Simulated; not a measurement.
# What SrSe4S (built on the sites of a database entry of SrSO4) distorts into

Aim: this structure of SrSe4S (built on the sites of a database entry of SrSO4) is to be tested for unstable modes, and one is followed downhill.

Main program and level: unnamed code; DFT PBE, scalar-relativistic, plane waves, norm-conserving pseudopotentials.

The structure was built from a prototype and need not be the compound's stable phase.

## (1) Set-up

It takes space group F-43m (No. 216, cubic). The conventional cell has a = 9.519 Å, b = 9.519 Å, c = 9.519 Å, α = 90.00°, β = 90.00°, γ = 90.00°. Nearest to Sr lie 12 Se at 3.92 Å. S has 4 Se at 2.26 Å nearest. Nearest to Se lie 1 S at 2.26 Å and 3 Sr at 3.92 Å. Farther neighbours and most contacts between anions are not listed.

## (2) Zone-centre response

The cell comes from relaxations at this level that are not shown. The zone centre is the only wavevector solved here; it holds the modes that light can see, as far as symmetry allows. No field response is asked, since the mesh shows no gap.

File input.yaml:

```yaml
crystal:
  lattice:
    - [0.0, 4.7595965469, 4.7595965469]
    - [4.7595965469, 0.0, 4.7595965469]
    - [4.7595965469, 4.7595965469, 0.0]
  atoms:
    - { symbol: Sr, position: [0.5, 0.5, 0.5] }
    - { symbol: S, position: [0.0, 0.0, 0.0] }
    - { symbol: Se, position: [0.8628027836, 0.8628027836, 0.8628027836] }
    - { symbol: Se, position: [0.4115916491, 0.8628027836, 0.8628027836] }
    - { symbol: Se, position: [0.8628027836, 0.4115916491, 0.8628027836] }
    - { symbol: Se, position: [0.8628027836, 0.8628027836, 0.4115916491] }
kpoints:
  mp_grid: { grid: [8, 8, 8] }
hamiltonian:
  xc: pbe
  pseudopotentials: { kind: nc }
scf:
  occupations: { method: methfessel_paxton, width: 0.2 }
output:
  eigenvalues: true
phonons:
  method: dfpt
```

On the command line:

```console
$ dft run input.yaml --threads 8 --pin off --max-ram 14336MiB --backend cpu --events-out ev --progress --plain --runs-dir out
```

Numbers of over 12 decimals in the logs are rounded to 6 here.

The program printed:

```text
Engine: dft, x86_64-unknown-linux-gnu
Pseudopotentials: kind: nc
Pseudopotential: Sr, nc, valence charge 10, recommended cutoff 925.187132 eV (normal), Sr.nc.paw (PseudoDojo's, or run here from an input of PseudoDojo's: the run reads no file of this project's for it)
Pseudopotential: S, nc, valence charge 6, recommended cutoff 770 eV (normal), S.nc.paw (PseudoDojo's, or run here from an input of PseudoDojo's: the run reads no file of this project's for it)
Pseudopotential: Se, nc, valence charge 16, recommended cutoff 1170.089609 eV (normal), Se.nc.paw
Functional definition: PBE
  parameter kappa = 0.804
  parameter beta = 0.066725
  exchange = pbe_x(kappa = kappa, mu = beta*pi^2/3)
  correlation = pbe_c(beta = beta)
Crystal: 6 atoms, lattice volume = 215.646 Å³
Basis set: ecut = 1170.089609 eV, 19603 PW (Γ), exchange–correlation on 160×160×160 points (8 copies of the dense FFT grid, shifted against one another)
Bands: 48, of which v1, the nominal top of the filled ones, is band 40 counted from 1 (39 counted from 0)
Symmetry: 24 space group operations
k-points: 150 of 512 (irreducible under 2 space group operations, time reversal used)
Non-local potential: Sr, projectors of the file, l = 0: 2, l = 1: 2, l = 2: 2
Non-local potential: S, projectors of the file, l = 0: 2, l = 1: 2, l = 2: 2
Non-local potential: Se, projectors of the file, l = 0: 2, l = 1: 2, l = 2: 2
Initial density: superposition of atomic densities (chi_scale 0.1, normalization cell, long waves kept (reshape's long-wave potential 0.01 eV rms))
Initial wavefunctions: pseudopotential atomic-orbital guess
Functional: x = pbe(κ = 0.804, μ = 0.219515), c = pbe(β = 0.066725)
SCF iter   1: F=—  HF=-14429.516452 eV  |F-HF|=—  |Δ(HF+E_count)|=         —  Δρ=3.62e-2  dr2=6.91e0  ethr=3.10e-3  ⟨swp⟩=7.4  Hψ=31462  notcnv=0
preconditioner: auto → LDOS  [metal: Δε(μ)=0.047 eV  Ē_g=7.262 eV  σ=0.200 eV  W_gap=0.20  n_scr=58 (ndim 8)  ℏωp=14.3 eV  f_vac=0.174  D(μ)=3.93/eV (n_scr^D=14)  β→1.0]
SCF iter   2: F=—  HF=-14427.689681 eV  |F-HF|=—  |Δ(HF+E_count)|=    1.83e0  S|Δr|=    0.00e0  Δρ=1.23e-2  dr2=6.70e-1  ethr=3.10e-3  ⟨swp⟩=5.1  Hψ=14318  notcnv=0  defer=273
SCF iter   3: F=—  HF=-14427.562813 eV  |F-HF|=—  |Δ(HF+E_count)|=   1.27e-1  S|Δr|=    0.00e0  Δρ=3.14e-3  dr2=3.83e-2  ethr=8.37e-4  ⟨swp⟩=3.3  Hψ=10349  notcnv=0  defer=345
SCF iter   4: F=—  HF=-14427.554507 eV  |F-HF|=—  |Δ(HF+E_count)|=   8.31e-3  S|Δr|=    0.00e0  Δρ=8.87e-4  dr2=1.46e-3  ethr=4.78e-5  ⟨swp⟩=2.1  Hψ=9885  notcnv=0  defer=343
SCF iter   5: F=—  HF=-14427.554432 eV  |F-HF|=—  |Δ(HF+E_count)|=   7.45e-5  S|Δr|=    0.00e0  Δρ=1.38e-4  dr2=6.78e-5  ethr=1.82e-6  ⟨swp⟩=2.1  Hψ=10265  notcnv=0  defer=343
SCF iter   6: F=—  HF=-14427.554477 eV  |F-HF|=—  |Δ(HF+E_count)|=   4.53e-5  S|Δr|=    0.00e0  Δρ=3.18e-5  dr2=1.35e-6  ethr=8.48e-8  ⟨swp⟩=3.1  Hψ=14014  notcnv=0  defer=343
SCF iter   7: F=—  HF=-14427.555051 eV  |F-HF|=—  |Δ(HF+E_count)|=   5.74e-4  S|Δr|=    0.00e0  Δρ=6.82e-6  dr2=1.42e-7  ethr=1.69e-9  ⟨swp⟩=2.5  Hψ=11758  notcnv=0  defer=343
SCF iter   8: F=—  HF=-14427.555051 eV  |F-HF|=—  |Δ(HF+E_count)|=   3.71e-8  S|Δr|=    0.00e0  Δρ=1.28e-6  dr2=3.01e-9  ethr=1.78e-10  ⟨swp⟩=2.0  Hψ=9907  notcnv=0  defer=343
SCF iter   9: F=—  HF=-14427.555051 eV  |F-HF|=—  |Δ(HF+E_count)|=  2.75e-10  S|Δr|=    0.00e0  Δρ=2.75e-7  dr2=1.24e-10  ethr=3.76e-12  ⟨swp⟩=3.0  Hψ=14751  notcnv=0  defer=343
SCF iter  10: F=-14427.555051 eV  HF=-14427.555051 eV  |F-HF|=1.46e-11  |Δ(HF+E_count)|=  9.09e-12  S|Δr|=    0.00e0  Δρ=3.98e-8  dr2=2.97e-12  ethr=1.00e-12  ⟨swp⟩=20.6  Hψ=53940  notcnv=0
SCF 1 converged in 10 iterations: F = -14427.555051 eV  dr2 = 2.97e-12
DFPT response loops at Γ: preconditioner auto → none (partly filled bands, converged f_vac=0.224); β = 0.50; Broyden in place of MSR1
the run's response loops start from zero, take more passes and end by a threshold: the memory limit or budget leaves too little room for the subspace of the ground state's own states beside the solves, or none could be made (phonons.method)
SCF converged after 10 iterations
Stability not checked: this state was not tested for a lower state beside it, because cold or Methfessel-Paxton smearing, or corrected tetrahedra, fill the levels in a way that the test cannot read (fill_not_monotonic; see scf.lower_state_search)
Free energy (F): -14427.555051 eV
Harris-Foulkes:  -14427.555051 eV  (|F-HF|=1.46e-11)
Internal energy: -14427.548991 eV  (E = F + TS)
E sigma→0 (E₀):  -14427.553536 eV
Entropy (-TS):   -0.006060 eV (-1.010 meV/atom)
Fermi energy:    5.063845 eV
--- Per-component energies (eV) ---
  E_band       = -1884.963948
  E_kinetic    = 8884.768287
  E_local      = -15084.082403  (includes V_loc(G=0)·N_el)
  E_nonlocal   = -4837.884778
  E_hartree    = 5624.661626
  E_xc         = -2945.598043
  E_vxc        = -2097.088164  (∫ρ·V_xc dr)
  E_ewald      = -6069.413681
  E_smearing   = -0.006060  (= −TS)
  E_closure    = -0.000000  (closes the sum)
  Σ components = -14427.555051   (vs F -14427.555051, Δ=0.00e0)
--- Band table (eV; the first three rows and the last of 150) ---
  k-point 0: bands = [... 36 lower, 3.5996, 3.5996, 5.2742, 5.2742, 5.2742, 6.2346, 6.9500, 6.9500, ... 4 higher]
  k-point 1: bands = [... 36 lower, 3.5382, 3.7847, 5.0679, 5.0679, 5.2767, 6.4194, 7.0770, 7.1360, ... 4 higher]
  k-point 2: bands = [... 36 lower, 3.3423, 4.1278, 4.7211, 4.7211, 5.2829, 6.6331, 7.4429, 7.4429, ... 4 higher]
  k-point 149: bands = [... 36 lower, 2.7756, 4.4293, 4.4293, 4.6029, 5.2916, 6.8496, 7.5731, 7.6957, ... 4 higher]
--- Phonons (Γ-DFPT): 3 representative perturbations + reference, on 150 of 512 k-points (Σ response iterations 26) ---
  k mesh reduced under 2 symmetry operations, with k and −k counted as one. Each operation leaves every solved perturbation unchanged. A smaller set is not used because it would not reduce the number of displacements times k-points to solve
  ASR residual: 5.004e-4 → 0.000e0 eV/Å²; symmetrization residual: 1.245e-4 eV/Å²
  ASR residual per site (eV/Å²): 1.09e-5 5.00e-4 1.56e-4 1.56e-4 1.56e-4 1.56e-4
  Γ frequencies (cm⁻¹): -128.68 -128.68 -128.68 -71.87 -71.87 -71.87 0.00 0.00 0.00 40.78 40.78 40.78 46.49 46.49 176.71 299.86 299.86 299.86
  non-analytic LO–TO correction: not included (Born effective charges unavailable; polar crystals: no LO–TO splitting at Γ)
```

The job ended after 4.1 min (8 threads of AMD EPYC 9R45 (Zen 5), shared host; peak memory 14 GiB).

In the SCF lines HF is the Harris–Foulkes energy and dr2 the Hartree energy of the density residual, in eV; the loop may stop once dr2 is under the threshold and the program's other checks hold. Hψ counts applications of the Hamiltonian.

This step gave:

```
volume per atom                                         : 35.94 Å³
gap on the k-mesh                                       : 0 eV
sum-rule residual before enforcement                    : 5.00e-4 eV/Å²
point group                                             : -43m
highest optical mode at the zone centre (no LO-TO term) : 299.9 cm⁻¹
lowest optical zone-centre mode                         : -128.7 cm⁻¹
```

Patterns of degenerate modes are one choice out of their space. The modes at Γ (shares of kinetic energy by element, %) (negative means imaginary):

| mode | frequency (cm⁻¹) | symmetry | Sr % | S % | Se % |
| --- | --- | --- | --- | --- | --- |
| 1 | -128.7 | T1 | 0 | 0 | 100 |
| 2 | -128.7 | T1 | 0 | 0 | 100 |
| 3 | -128.7 | T1 | 0 | 0 | 100 |
| 4 | -71.9 | T2 | 63 | 0 | 37 |
| 5 | -71.9 | T2 | 63 | 0 | 37 |
| 6 | -71.9 | T2 | 63 | 0 | 37 |
| 7 | 0.0 | acoustic | 20 | 7 | 73 |
| 8 | 0.0 | acoustic | 20 | 7 | 73 |
| 9 | 0.0 | acoustic | 20 | 7 | 73 |
| 10 | 40.8 | T2 | 17 | 5 | 78 |
| 11 | 40.8 | T2 | 17 | 5 | 78 |
| 12 | 40.8 | T2 | 17 | 5 | 78 |
| 13 | 46.5 | E | 0 | 0 | 100 |
| 14 | 46.5 | E | 0 | 0 | 100 |
| 15 | 176.7 | A1 | 0 | 0 | 100 |
| 16 | 299.9 | T2 | 0 | 88 | 12 |
| 17 | 299.9 | T2 | 0 | 88 | 12 |
| 18 | 299.9 | T2 | 0 | 88 | 12 |

Displacements in mode 2 (-128.7 cm⁻¹), the largest set to 1:
```
Sr1  0.00  0.00  0.00
S2   0.00  0.00  0.00
Se3  0.44 -0.50  0.06
Se4 -0.44  0.56 -1.00
Se5 -0.50  0.50  1.00
Se6  0.50 -0.56 -0.06
```

Displacements in mode 18 (299.9 cm⁻¹), the largest set to 1:
```
Sr1  0.00  0.00  0.00
S2   0.00  1.00 -0.44
Se3 -0.02 -0.08  0.00
Se4  0.02 -0.08  0.00
Se5  0.06 -0.12  0.09
Se6 -0.06 -0.12  0.09
```

Before it was imposed, the acoustic sum rule was missed by 5.0e-4 eV/Å². Small misses are needed for a sound result but don't prove that mesh and cutoff are converged. The lowest optical mode is imaginary, 128.7i cm⁻¹, so the energy falls along it.

## (3) The mode frozen in, largest atomic shift 0 Å

The mode followed lies at Γ with frequency 128.7i cm⁻¹ and is 3-fold degenerate, the softest among the wavevectors solved. At small amplitude the distorted cell has space group no. 82 by a symmetry search on the positions. The undistorted cell that holds it gives the zero of energy on the same k mesh.

Edit input.yaml of step 2 so:

```diff
@@ -20,4 +20,4 @@
 output:
+  forces: true
+  stress: true
   eigenvalues: true
-phonons:
-  method: dfpt
```

The program printed:

```text
[...]
Crystal: 6 atoms, lattice volume = 215.646 Å³
Basis set: ecut = 1170.089609 eV, 19603 PW (Γ), exchange–correlation on 160×160×160 points (8 copies of the dense FFT grid, shifted against one another)
Bands: 48, of which v1, the nominal top of the filled ones, is band 40 counted from 1 (39 counted from 0)
Symmetry: 24 space group operations
[...]
k-point 0: bands = [... 36 lower, 3.5995, 3.5995, 5.2742, 5.2742, 5.2742, 6.2346, 6.9500, 6.9500, ... 4 higher]
  k-point 1: bands = [... 36 lower, 3.5382, 3.7847, 5.0679, 5.0679, 5.2767, 6.4194, 7.0769, 7.1360, ... 4 higher]
  k-point 2: bands = [... 36 lower, 3.3423, 4.1278, 4.7211, 4.7211, 5.2828, 6.6331, 7.4428, 7.4428, ... 4 higher]
  k-point 28: bands = [... 36 lower, 3.3246, 4.0199, 4.0880, 4.1501, 6.3990, 6.7671, 7.4296, 7.9962, ... 4 higher]
[key lines of the parts left out:]
SCF converged after 8 iterations
Free energy (F): -14427.555051 eV
Fermi energy:    5.063825 eV
P = ⅓ Tr σ = 0.0013 GPa (0.013 kbar)
```

The job ended after 4.4 s (8 threads; peak memory 2.3 GiB).

This step gave:

| Property | Result |
| --- | --- |
| pressure | 0.001276 GPa |
| energy from the undistorted cell | 0 meV/atom |

The run ends at a pressure of 0.00 GPa, with forces up to 4.9e-4 eV/Å.

## (4) The mode frozen in, largest atomic shift 0.6 Å

The atoms are moved along the unstable eigenvector, the largest shift by 0.6 Å, with the cell fixed.

input.yaml, the sections that differ from step 3:

```yaml
crystal:
  lattice:
    - [0.0, 4.7595965469, 4.7595965469]
    - [4.7595965469, 0.0, 4.7595965469]
    - [4.7595965469, 4.7595965469, 0.0]
  atoms:
    - { symbol: Sr, position: [0.5, 0.5, 0.5] }
    - { symbol: S, position: [0.0, 0.0, 0.0] }
    - { symbol: Se, position: [0.8628027836, 0.9519414458, 0.7736641215] }
    - { symbol: Se, position: [0.4115916491, 0.7736641215, 0.9519414458] }
    - { symbol: Se, position: [0.9519414458, 0.4115916491, 0.8628027836] }
    - { symbol: Se, position: [0.7736641215, 0.8628027836, 0.4115916491] }
# kpoints, hamiltonian, scf, output: as in step 3
```

The program printed:

```text
[...]
Crystal: 6 atoms, lattice volume = 215.646 Å³
Basis set: ecut = 1170.089609 eV, 19603 PW (Γ), exchange–correlation on 160×160×160 points (8 copies of the dense FFT grid, shifted against one another)
Bands: 48, of which v1, the nominal top of the filled ones, is band 40 counted from 1 (39 counted from 0)
Symmetry: 4 space group operations
[...]
k-point 0: bands = [... 36 lower, 3.1986, 3.6052, 4.5306, 4.5306, 4.8989, 6.1527, 6.6424, 6.6424, ... 2 higher]
  k-point 1: bands = [... 36 lower, 3.1498, 3.5243, 4.4332, 4.4964, 5.0151, 6.1464, 6.6628, 6.7357, ... 2 higher]
  k-point 2: bands = [... 36 lower, 3.0686, 3.4374, 4.1947, 4.4719, 5.1295, 6.1894, 6.7469, 6.9430, ... 2 higher]
  k-point 77: bands = [... 36 lower, 3.2135, 3.4508, 3.8256, 4.1898, 5.5570, 6.1271, 6.6492, 7.4564, ... 2 higher]
[key lines of the parts left out:]
SCF converged after 10 iterations
Free energy (F): -14428.719500 eV
Fermi energy:    4.829096 eV
P = ⅓ Tr σ = -3.0933 GPa (-30.933 kbar)
```

Run time: 12 s. Hardware: 8 threads; peak memory 3.2 GiB.

Numbers from this step:

```
pressure                         : -3.093 GPa
gap on the k-mesh                : 0.3315 eV
energy from the undistorted cell : -194.7 meV/atom
```

The energy, extrapolated to zero smearing, is -194.74 meV/atom against the undistorted cell.

The run ends at a pressure of -3.09 GPa, with forces up to 0.57 eV/Å.

## (5) Energy along the mode, all amplitudes (two of the runs are shown above)

An imaginary frequency means negative curvature, so the energy should fall and then rise again as anharmonic terms take over.

Numbers from this step:

| Property | Result |
| --- | --- |
| depth at the lowest point sampled | 194.7 meV/atom |
| largest atomic shift at that point | 0.6 Å |

Table of energy from the parent by largest atomic shift:

| largest atomic shift (Å) | energy from the parent (meV/atom) |
| --- | --- |
| 0.000 | 0 |
| 0.040 | -2.68 |
| 0.080 | -10.3 |
| 0.140 | -29.0 |
| 0.220 | -62.0 |
| 0.320 | -108 |
| 0.450 | -160 |
| 0.600 | -195 |

Displacement at unit largest shift by atom:

| atom | x (Å) | y (Å) | z (Å) | size |
| --- | --- | --- | --- | --- |
| Sr1 | 0.000 | 0.000 | 0.000 | 0.000 |
| S2 | 0.000 | 0.000 | 0.000 | 0.000 |
| Se3 | 0.000 | -0.707 | 0.707 | 1.000 |
| Se4 | 0.000 | 0.707 | -0.707 | 1.000 |
| Se5 | 0.000 | 0.707 | 0.707 | 1.000 |
| Se6 | 0.000 | -0.707 | -0.707 | 1.000 |

The lowest of the steps tried is the last one, at 0.6 Å, 195 meV/atom below the parent; the bottom of the well need not coincide with a step.

(Part 1 of 3 ends here.)

[Logs are printed without paths, hosts, clocks, repeated set-up lines and the standing remarks that a program may print on its own settings, such as how far it seeks lower states.]

[Hosts, paths, dates, database ids (printed as entryN), source tags and the programs' standing remarks are cut or masked in the printed files.]
